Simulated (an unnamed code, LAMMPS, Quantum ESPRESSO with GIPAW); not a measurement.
# Melt-quench, DFT and GIPAW on a model borate glass

Aim: build a small model, relax it by DFT, and compute the NMR parameters of every atom, sorted by its surroundings. The system is a borate glass of 43 atoms, B14Mg4O25.

## (1) A classical quench

A disordered network takes many picoseconds of dynamics to form, which is cheap only with a classical potential.

7 B2O3 and 4 MgO are placed at random in a cube, melted at 3000 K and cooled at 20 K/ps under a pair potential with partial charges, then annealed from 600 K and put through a short minimisation. The parameters are a working set for making starting structures, not a validated force field for this composition.

The input, glass.data:

```
glass

43 atoms
3 atom types

0 7.9843 xlo xhi
0 7.9843 ylo yhi
0 7.9843 zlo zhi

Masses

1 10.810 # B
2 24.305 # Mg
3 15.999 # O

Atoms # charge

1 1 1.4175 4.9250 5.8568 5.0730
2 1 1.4175 6.3286 5.5440 0.1841
3 1 1.4175 0.7142 3.5938 2.4335
4 1 1.4175 1.5176 2.0897 4.3691
5 1 1.4175 5.9362 0.0164 0.6017
6 1 1.4175 7.5785 4.3750 4.5507
7 1 1.4175 2.9667 3.6354 1.3638
8 1 1.4175 4.1437 4.1328 6.1109
9 1 1.4175 4.1353 2.4048 3.0764
10 1 1.4175 6.6232 4.3830 2.8743
11 1 1.4175 7.1334 7.9206 4.1942
12 1 1.4175 0.1696 5.2359 1.6295
13 1 1.4175 4.3786 6.7648 2.5746
14 1 1.4175 1.4450 4.4528 0.3369
15 2 0.9450 4.1581 0.6612 2.9011
16 2 0.9450 2.1818 5.1053 4.6839
17 2 0.9450 5.1591 2.8644 0.3213
18 2 0.9450 0.0511 1.9067 5.8112
19 3 -0.9450 3.9832 6.9465 0.0614
20 3 -0.9450 1.0265 7.3896 1.3844
21 3 -0.9450 0.6353 2.3699 1.0065
22 3 -0.9450 6.9314 6.9518 1.7945
23 3 -0.9450 3.6158 1.0485 7.3469
24 3 -0.9450 3.2405 3.2660 4.6008
[... 16 lines left out ...]
41 3 -0.9450 0.9068 5.1672 6.1871
42 3 -0.9450 6.2495 7.2386 6.1948
43 3 -0.9450 4.4342 1.2987 5.4867
```

The input, in.glass:

```
units metal
atom_style charge
boundary p p p
read_data glass.data
pair_style hybrid/overlay coul/dsf 0.25 8.0 buck 7.0 pedone 4.0
pair_coeff * * coul/dsf
pair_coeff 1 1 buck 484.4 0.35 0.0 # B-B
pair_coeff 1 1 pedone 0.0 1.0 1.0 20.0 # short-range wall
pair_coeff 1 2 pedone 0.0 1.0 1.0 20.0 # short-range wall
pair_coeff 1 3 buck 206941.81 0.124 35.0018 # B-O
pair_coeff 1 3 pedone 0.0 1.0 1.0 0.3 # short-range wall
pair_coeff 2 2 pedone 0.0 1.0 1.0 20.0 # short-range wall
pair_coeff 2 3 buck 32652.64 0.178 27.281 # Mg-O
pair_coeff 2 3 pedone 0.0 1.0 1.0 0.3 # short-range wall
pair_coeff 3 3 buck 9022.79 0.265 85.0921 # O-O
pair_coeff 3 3 pedone 0.0 1.0 1.0 30.0 # short-range wall
neigh_modify every 1 delay 0 check yes one 4000
minimize 1e-6 1e-6 300 3000
reset_timestep 0
timestep 0.001
velocity all create 3000 6192 mom yes rot yes
thermo_style custom step temp pe press vol density
thermo 5000
fix 1 all nvt temp 3000 3000 0.1
run 20000
unfix 1
timestep 0.002
thermo 5625
dump 1 all custom 13500 quench.dump id type xs ys zs
dump_modify 1 sort id
fix 2 all nvt temp 3000 300 0.1
run 67500
unfix 2
undump 1
thermo 2500
fix 3 all nvt temp 600 300 0.1
run 15000
unfix 3

minimize 1e-10 1e-8 2000 20000
write_dump all custom final.dump id type xs ys zs modify sort id
```

Launch:

```sh
$ lmp -in in.glass -log none -nocite
```

Numbers of over 12 decimals in the logs are rounded to 6 here.

The log of the run:

```text
LAMMPS
  orthogonal box = (0 0 0) to (7.9843 7.9843 7.9843)
  43 atoms
   Step          Temp          E_pair         E_mol          TotEng         Press
         0   0             -35.334535      0             -35.334535      866528.8
       294   0             -456.91803      0             -456.91803     -2708.5142
294 steps with 43 atoms
Minimization stats:
  Stopping criterion = energy tolerance
  Energy initial, next-to-last, final =
     -35.334535  -456.918020388783   -456.91802819287
   Step          Temp          PotEng         Press          Volume        Density
         0   3000          -456.91803      31469.257      508.99151      2.115787
      5000   2919.8003     -436.98764     -77632.959      508.99151      2.115787
     10000   2633.1427     -441.0424       36566.371      508.99151      2.115787
     15000   2871.7547     -441.52069     -29003.703      508.99151      2.115787
     20000   2929.2266     -442.00551     -22444.526      508.99151      2.115787
20000 steps with 43 atoms
   Step          Temp          PotEng         Press          Volume        Density
     20000   2929.2266     -442.00551     -22444.526      508.99151      2.115787
     22500   2761.5584     -442.975       -14297.703      508.99151      2.115787
     28125   2789.6288     -440.79431      19595.773      508.99151      2.115787
     33750   3185.332      -444.26246     -50052.893      508.99151      2.115787
     39375   2205.9929     -445.96896      26683.475      508.99151      2.115787
     45000   2392.6955     -448.03459     -40626.652      508.99151      2.115787
     50625   1628.2785     -446.80731     -18612.687      508.99151      2.115787
     56250   1439.3978     -452.16518     -46452.439      508.99151      2.115787
     61875   1612.7842     -451.40915      28672.016      508.99151      2.115787
     67500   1191.2668     -455.45522     -2704.3164      508.99151      2.115787
     73125   943.36868     -456.78532      4460.2475      508.99151      2.115787
     78750   665.08801     -456.48841     -41002.428      508.99151      2.115787
     84375   453.39433     -458.13077     -5501.1134      508.99151      2.115787
     87500   289.18176     -459.10062     -35800.532      508.99151      2.115787
67500 steps with 43 atoms
   Step          Temp          PotEng         Press          Volume        Density
     87500   289.18176     -459.10062     -35800.532      508.99151      2.115787
     90000   729.94472     -457.34838     -35374.286      508.99151      2.115787
     92500   516.33713     -458.86956     -24440.706      508.99151      2.115787
     95000   411.69574     -458.66693     -48808.171      508.99151      2.115787
     97500   447.11896     -458.46497     -31597.943      508.99151      2.115787
    100000   330.1665      -459.06126     -47199.098      508.99151      2.115787
    102500   256.23738     -459.05625     -20512.419      508.99151      2.115787
15000 steps with 43 atoms
   Step          Temp          PotEng         Press          Volume        Density
    102500   256.23738     -459.05625     -20512.419      508.99151      2.115787
    102554   256.23738     -460.75535     -37880.862      508.99151      2.115787
54 steps with 43 atoms
Minimization stats:
  Stopping criterion = linesearch alpha is zero
  Energy initial, next-to-last, final =
      -459.05624595813  -460.755348999679  -460.755348999679
```

## (2) Relaxing the model

Shieldings move by ppm for hundredths of an ångström, so the atoms must first be relaxed by DFT. Cell and atoms are free.

This step: DFT, PBE, plane waves, PAW, scalar-relativistic, relaxation; PAW set soft_1 (unnamed code).

The input, input.yaml:

```yaml
crystal:
  lattice:
    - [7.9843, 0.0, 0.0]
    - [0.0, 7.9843, 0.0]
    - [0.0, 0.0, 7.9843]
  atoms:
    - { symbol: B, position: [0.203552, 0.137753, 0.397179] }
    - { symbol: B, position: [0.546605, 0.463082, 0.142111] }
    - { symbol: B, position: [0.539519, 0.146579, 0.275223] }
    - { symbol: B, position: [0.907394, 0.920684, 0.059435] }
    - { symbol: B, position: [0.151135, 0.640372, 0.770631] }
    - { symbol: B, position: [0.020755, 0.23458, 0.97743] }
    - { symbol: B, position: [0.226702, 0.576584, 0.100532] }
    - { symbol: B, position: [0.974212, 0.905556, 0.400472] }
    - { symbol: B, position: [0.426858, 0.70693, 0.564743] }
    - { symbol: B, position: [0.671796, 0.942469, 0.507608] }
    - { symbol: B, position: [0.684912, 0.693063, 0.9279] }
    - { symbol: B, position: [0.31709, 0.216082, 0.80299] }
    - { symbol: B, position: [0.835689, 0.548601, 0.656261] }
    - { symbol: B, position: [0.505785, 0.977309, 0.975344] }
    - { symbol: Mg, position: [0.554452, 0.354465, 0.500941] }
    - { symbol: Mg, position: [0.920239, 0.602314, 0.11296] }
    - { symbol: Mg, position: [0.206038, 0.492805, 0.464543] }
    - { symbol: Mg, position: [0.861133, 0.320137, 0.315417] }
    - { symbol: O, position: [0.1633, 0.63246, 0.945744] }
    - { symbol: O, position: [0.098386, 0.276856, 0.400844] }
    - { symbol: O, position: [0.285808, 0.691478, 0.669855] }
    - { symbol: O, position: [0.953802, 0.07341, 0.991071] }
    - { symbol: O, position: [0.377152, 0.488255, 0.106032] }
    - { symbol: O, position: [0.952095, 0.359499, 0.076564] }
    - { symbol: O, position: [0.547654, 0.814524, 0.926135] }
    - { symbol: O, position: [0.363849, 0.149136, 0.328581] }
    - { symbol: O, position: [0.446385, 0.576421, 0.449987] }
    - { symbol: O, position: [0.839508, 0.887497, 0.512322] }
    - { symbol: O, position: [0.414456, 0.088246, 0.874673] }
    - { symbol: O, position: [0.643099, 0.09374, 0.421366] }
    - { symbol: O, position: [0.135959, 0.608006, 0.24594] }
    - { symbol: O, position: [0.839752, 0.790639, 0.965921] }
    - { symbol: O, position: [0.536719, 0.842979, 0.555883] }
    - { symbol: O, position: [0.367422, 0.299708, 0.65952] }
    - { symbol: O, position: [0.006509, 0.581559, 0.688527] }
    - { symbol: O, position: [0.789689, 0.454371, 0.517192] }
    - { symbol: O, position: [0.126253, 0.984296, 0.438241] }
    - { symbol: O, position: [0.932989, 0.890357, 0.229983] }
    - { symbol: O, position: [0.164316, 0.257512, 0.879909] }
    - { symbol: O, position: [0.562983, 0.036976, 0.130928] }
    - { symbol: O, position: [0.596173, 0.321147, 0.23341] }
    - { symbol: O, position: [0.714858, 0.599358, 0.77337] }
    - { symbol: O, position: [0.663221, 0.573686, 0.072011] }
  symmetry: { detect: false }
kpoints:
  mp_grid: { grid: [2, 2, 2] }
scf:
  occupations: { method: fermi_dirac, width: 0.05 }
hamiltonian:
  xc: pbe
  pseudopotentials: { kind: paw, paw: { folder: soft_1 } }
output:
  forces: true
  stress: true
relax:
  f_tol: 0.04
  max_steps: 100
  escape_saddle: false
  cell: { stress_tol: 0.4, fix: [] }
```

Launch:

```sh
$ dft run input.yaml --threads 4 --pin off --max-ram 14336MiB --backend cpu --events-out ev --progress --plain --runs-dir out
```

The log of the run:

```text
Engine: dft, aarch64-unknown-linux-gnu
Pseudopotentials: kind: paw
Pseudopotential: B, paw, valence charge 3, recommended cutoff 420 eV (normal), soft_1/B.paw
Pseudopotential: Mg, paw, valence charge 10, recommended cutoff 420 eV (normal), soft_1/Mg.paw
Pseudopotential: O, paw, valence charge 6, recommended cutoff 420 eV (normal), soft_1/O.paw
Functional definition: PBE
  parameter kappa = 0.804
  parameter beta = 0.066725
  exchange = pbe_x(kappa = kappa, mu = beta*pi^2/3)
  correlation = pbe_c(beta = beta)
Crystal: 43 atoms, lattice volume = 508.992 Å³
Basis set: ecut = 420 eV, 9939 PW (Γ), exchange–correlation on 108×108×108 points (8 copies of the dense FFT grid, shifted against one another)
Bands: 159, of which v1, the nominal top of the filled ones, is band 116 counted from 1 (115 counted from 0)
Symmetry: 1 space group operations
k-points: 8
Non-local potential: B, projectors of the file, l = 0: 2, l = 1: 2, l = 2: 1
Non-local potential: Mg, projectors of the file, l = 0: 3, l = 1: 2, l = 2: 1
Non-local potential: O, projectors of the file, l = 0: 2, l = 1: 2, l = 2: 1
PAW form: soft (Blöchl's): semilocal exchange-correlation on the pseudo side does not see the compensation charge
PAW one-centre angular grid: B, 110 points (default); XC on 64 Gauss nodes
PAW one-centre angular grid: Mg, 110 points (default); XC on 64 Gauss nodes
PAW one-centre angular grid: O, 110 points (default); XC on 64 Gauss nodes
Initial density: superposition of atomic densities (chi_scale 0.1, normalization cell, long waves kept (reshape's long-wave potential 0.90 eV rms))
Initial wavefunctions: pseudopotential atomic-orbital guess
Functional: x = pbe(κ = 0.804, μ = 0.219515), c = pbe(β = 0.066725)
SCF iter   1: F=—  HF=-24117.860276 eV  |F-HF|=—  |Δ(HF+E_count)|=         —  Δρ=1.04e-1  dr2=5.70e1  ethr=3.10e-3  ⟨swp⟩=6.0  Hψ=5346  notcnv=0  defer=201
preconditioner: auto → Resta (q_TF=auto, 2.393 Å⁻¹)  ε∞=2.9  [insulator: Δε(μ)=2.480 eV  Ē_g=16.887 eV  σ=0.050 eV  W_gap=1.00  n_scr=122 (ndim 8)  ℏωp=23.3 eV  f_vac=0.108  D(μ)=0.00/eV (n_scr^D=0)  ε∞_Penn≈2.9]
SCF iter   2: F=—  HF=-24103.148745 eV  |F-HF|=—  |Δ(HF+E_count)|=    1.47e1  Δρ=4.27e-2  dr2=8.60e0  ethr=3.10e-3  ⟨swp⟩=3.0  Hψ=2474  notcnv=0  defer=287
SCF iter   3: F=—  HF=-24101.260144 eV  |F-HF|=—  |Δ(HF+E_count)|=    1.89e0  Δρ=1.72e-2  dr2=2.14e0  ethr=3.10e-3  ⟨swp⟩=3.6  Hψ=2177  notcnv=0  defer=294
SCF iter   4: F=—  HF=-24100.816063 eV  |F-HF|=—  |Δ(HF+E_count)|=   4.44e-1  Δρ=4.23e-3  dr2=8.35e-2  ethr=9.20e-4  ⟨swp⟩=3.6  Hψ=1950  notcnv=0  defer=302
SCF iter   5: F=—  HF=-24100.848419 eV  |F-HF|=—  |Δ(HF+E_count)|=   3.24e-2  Δρ=2.77e-3  dr2=3.08e-2  ethr=3.60e-5  ⟨swp⟩=2.5  Hψ=2023  notcnv=0  defer=302
SCF iter   6: F=—  HF=-24100.850097 eV  |F-HF|=—  |Δ(HF+E_count)|=   1.68e-3  Δρ=7.24e-4  dr2=3.04e-3  ethr=1.33e-5  ⟨swp⟩=2.0  Hψ=1812  notcnv=0  defer=302
SCF iter   7: F=—  HF=-24100.852714 eV  |F-HF|=—  |Δ(HF+E_count)|=   2.62e-3  Δρ=3.46e-4  dr2=5.59e-4  ethr=1.31e-6  ⟨swp⟩=2.0  Hψ=1626  notcnv=0  defer=302
SCF iter   8: F=—  HF=-24100.852867 eV  |F-HF|=—  |Δ(HF+E_count)|=   1.53e-4  Δρ=1.31e-4  dr2=8.47e-5  ethr=2.41e-7  ⟨swp⟩=2.0  Hψ=1770  notcnv=0  defer=302
SCF iter   9: F=—  HF=-24100.853387 eV  |F-HF|=—  |Δ(HF+E_count)|=   5.20e-4  Δρ=3.38e-5  dr2=7.48e-6  ethr=3.65e-8  ⟨swp⟩=2.0  Hψ=1829  notcnv=0  defer=302
SCF iter  10: F=—  HF=-24100.853393 eV  |F-HF|=—  |Δ(HF+E_count)|=   5.86e-6  Δρ=2.46e-5  dr2=2.44e-6  ethr=3.22e-9  ⟨swp⟩=2.0  Hψ=1770  notcnv=0  defer=302
SCF iter  11: F=—  HF=-24100.853393 eV  |F-HF|=—  |Δ(HF+E_count)|=   2.01e-7  Δρ=5.01e-6  dr2=1.27e-7  ethr=1.05e-9  ⟨swp⟩=2.0  Hψ=1770  notcnv=0  defer=302
SCF iter  12: F=-24100.853393 eV  HF=-24100.853393 eV  |F-HF|=8.43e-9  |Δ(HF+E_count)|=   1.74e-7  Δρ=1.96e-6  dr2=1.98e-8  ethr=4.31e-11  ⟨swp⟩=4.0  Hψ=3831  notcnv=0
[...]
E_kinetic    = 5226.999235
  E_local      = -21075.469588  (includes V_loc(G=0)·N_el)
  E_nonlocal   = 2213.471189
  E_hartree    = 7753.442361
  E_xc         = -2344.307031
  E_vxc        = -2945.348676  (∫ρ·V_xc dr)
  E_paw        = -6390.303534  (= ΣΔE_a)
  E_vpaw       = -1324.271050  (= ΣTr[D̂ρ^β])
  E_aug_tail   = 0.019326  (compensation charges beyond the density's cutoff)
  E_ewald      = -9489.061649
  E_smearing   = -0.000000  (= −TS)
  E_closure    = 0.000000  (closes the sum)
  Σ components = -24105.209690   (vs F -24105.209690, Δ=0.00e0)
--- Forces (eV/Å), atoms counted from 1 ---
  atom   1  B     -0.02546505    -0.02593398    -0.01882562
  atom   2  B      0.00429501    -0.00072946    -0.00984770
  atom   3  B     -0.00341973    -0.00957694     0.00036904
  atom   4  B      0.00263958     0.03016231     0.02661424
  atom   5  B     -0.00770777    -0.00619428     0.01128528
  atom   6  B      0.00852014    -0.01103075     0.03663054
  atom   7  B     -0.00915696     0.01286460     0.03607088
  atom   8  B      0.01639490    -0.00692745    -0.00298841
  atom   9  B     -0.00469217     0.01499028    -0.00007997
  atom  10  B     -0.00600519     0.00659532     0.01038440
  atom  11  B     -0.01853522    -0.01031502     0.00193793
  atom  12  B     -0.01706342    -0.01528081    -0.01825343
  atom  13  B     -0.00152459    -0.00360322     0.01552843
  atom  14  B      0.00613119    -0.00685882     0.01186182
[...]
atom  39  O     -0.00569611    -0.00168867     0.00899959
  atom  40  O     -0.00797019    -0.00646740     0.00910998
  atom  41  O      0.00108320     0.01141943     0.00778799
  atom  42  O      0.01366300     0.01907053    -0.00309944
  atom  43  O      0.00367080    -0.00320685     0.00922745
  max |Σ_I F_I| component: 2.80e-5 eV/Å
--- Stress (GPa, compression-positive) ---
       -0.052855       0.058197       0.200005
        0.058206       0.241232       0.152880
        0.200005       0.152872      -0.154218
  P = ⅓ Tr σ = 0.0114 GPa (0.114 kbar)
--- Relaxed structure (24 steps of the walk, 22 accepted, 1 SCFs on fresh bases) ---
  F+E_penalty+E_count = -24105.20969032 eV   max|allowed force component| = 3.735e-2 eV/Å   (the final SCF, on the basis selected at the relaxed cell)
  cell:  # Å, volume = 470.2216 Å³
    - [7.674658, 0.059069, 0.596879]
    - [0.059069, 8.254130, 0.164341]
    - [0.596879, 0.164341, 7.472798]
  atoms:
    - { symbol: B, position: [0.169884, 0.117526, 0.406141] }
    - { symbol: B, position: [0.563819, 0.474993, 0.095075] }
    - { symbol: B, position: [0.514034, 0.171962, 0.252439] }
    - { symbol: B, position: [0.926503, 0.892911, 0.044445] }
    - { symbol: B, position: [0.131549, 0.656449, 0.770063] }
    - { symbol: B, position: [0.031337, 0.203168, 1.036489] }
    - { symbol: B, position: [0.256557, 0.534856, 0.058645] }
    - { symbol: B, position: [0.956493, 0.901355, 0.362231] }
    - { symbol: B, position: [0.382005, 0.753387, 0.562099] }
    - { symbol: B, position: [0.639632, 0.968346, 0.466236] }
    - { symbol: B, position: [0.709462, 0.722360, 0.922754] }
    - { symbol: B, position: [0.333242, 0.209519, 0.815173] }
    - { symbol: B, position: [0.861772, 0.562868, 0.634543] }
    - { symbol: B, position: [0.514005, 0.985251, 0.969927] }
    - { symbol: Mg, position: [0.543204, 0.491070, 0.665865] }
    - { symbol: Mg, position: [0.930356, 0.548725, 0.179614] }
    - { symbol: Mg, position: [0.248950, 0.409036, 0.466148] }
    - { symbol: Mg, position: [0.838962, 0.259817, 0.405835] }
    - { symbol: O, position: [0.135568, 0.587694, 0.941373] }
    - { symbol: O, position: [0.057734, 0.220294, 0.503467] }
    - { symbol: O, position: [0.241704, 0.780041, 0.701174] }
    - { symbol: O, position: [0.976679, 0.046941, 1.016468] }
    - { symbol: O, position: [0.431297, 0.503088, -0.016010] }
    - { symbol: O, position: [0.936405, 0.304134, 0.152298] }
    - { symbol: O, position: [0.560900, 0.827536, 0.929703] }
    - { symbol: O, position: [0.330758, 0.182896, 0.336147] }
    - { symbol: O, position: [0.410603, 0.603808, 0.497267] }
    - { symbol: O, position: [0.812452, 0.922689, 0.492673] }
    - { symbol: O, position: [0.428509, 0.072369, 0.848511] }
    - { symbol: O, position: [0.631354, 0.125042, 0.396105] }
    - { symbol: O, position: [0.186818, 0.522070, 0.233572] }
    - { symbol: O, position: [0.875556, 0.805679, 0.911789] }
[...]
- { symbol: O, position: [0.182724, 0.253520, 0.930072] }
    - { symbol: O, position: [0.557920, 0.052699, 0.119545] }
    - { symbol: O, position: [0.571881, 0.342483, 0.203949] }
    - { symbol: O, position: [0.723917, 0.622655, 0.755420] }
    - { symbol: O, position: [0.695896, 0.590069, 0.077094] }
[key lines of the parts left out:]
SCF converged after 5 iterations
Free energy (F): -24105.209690 eV
Fermi energy:    5.270269 eV
```

Run time: 4.2 min. Hardware: 4 threads of Arm Neoverse V2, shared host; peak memory 1.9 GiB; 16 min of CPU time.

Relaxation path (22 of 25):

```csv
step,energy less that of the first step (eV),largest force component (eV/Å),pressure (GPa),volume (Å³)
1,0.0000,2.9900,-7.63,508.99
2,-2.1711,1.4962,-3.01,494.97
3,-2.9053,0.7569,0.95,478.56
4,-3.3738,0.5867,0.37,475.77
6,-3.6850,0.7247,-0.12,476.86
7,-3.8423,0.2341,0.17,476.32
8,-3.8659,0.4124,-0.68,477.92
9,-3.9580,0.3274,0.07,474.81
10,-4.0013,0.1889,0.02,474.18
11,-4.0537,0.4061,-0.57,471.47
12,-4.0860,0.6405,0.25,467.41
14,-4.2835,0.2840,-0.08,469.51
15,-4.3060,0.2424,-0.05,471.23
16,-4.3241,0.1489,0.02,470.30
17,-4.2806,0.4314,-0.04,472.11
18,-4.3320,0.0773,0.11,470.48
19,-4.3320,0.0733,0.02,471.45
20,-4.3348,0.0457,-0.03,471.32
22,-4.3384,0.0343,0.03,470.73
23,-4.3394,0.0492,-0.03,470.55
24,-4.3410,0.0370,0.00,470.22
25*,-4.3563,0.0373,0.01,470.22
```

Relaxation steps marked * repeat the geometry before them on a plane-wave basis chosen anew for their cell, so energy and pressure can jump there. Other such steps can lie between the rows shown. Relaxation steps 17, 21 were tried and not accepted.

```csv
cell as run,before,after,change
a (Å),7.984,7.698,-3.6 %
b (Å),7.984,8.256,+3.4 %
c (Å),7.984,7.498,-6.1 %
α (°),90.00,87.57,-2.7 %
β (°),90.00,80.98,-10.0 %
γ (°),90.00,89.06,-1.0 %
volume (Å³/atom),11.84,10.94,-7.6 %
```

The atoms that moved most (Å, as changes of fractional coordinates times the final cell):

```csv
atom,dx,dy,dz,length
Mg15,0.020,1.154,1.248,1.700
O23,0.344,0.106,-0.877,0.948
O20,-0.254,-0.452,0.733,0.898
O21,-0.315,0.734,0.222,0.829
Mg18,-0.120,-0.484,0.653,0.821
O31,0.378,-0.708,-0.076,0.806
Mg17,0.325,-0.689,0.024,0.762
O24,-0.078,-0.445,0.547,0.710
```

(Part 1 of 3 ends here.)

[Banner, clock, file and message-heading lines were taken out of the pw.x and gipaw.x logs.]

[Logs are printed without paths, hosts, clocks, repeated set-up lines and the standing remarks that a program may print on its own settings, such as how far it seeks lower states.]

[Hosts, paths, dates, database ids (printed as entryN), source tags and the programs' standing remarks are cut or masked in the printed files.]

[Where a shifted k mesh is named, it is that of the shielding runs; field gradients and relaxations by the unnamed code can have run on the unshifted mesh.]

[This study's Quantum ESPRESSO runs used a patched development version (8.0dev).]
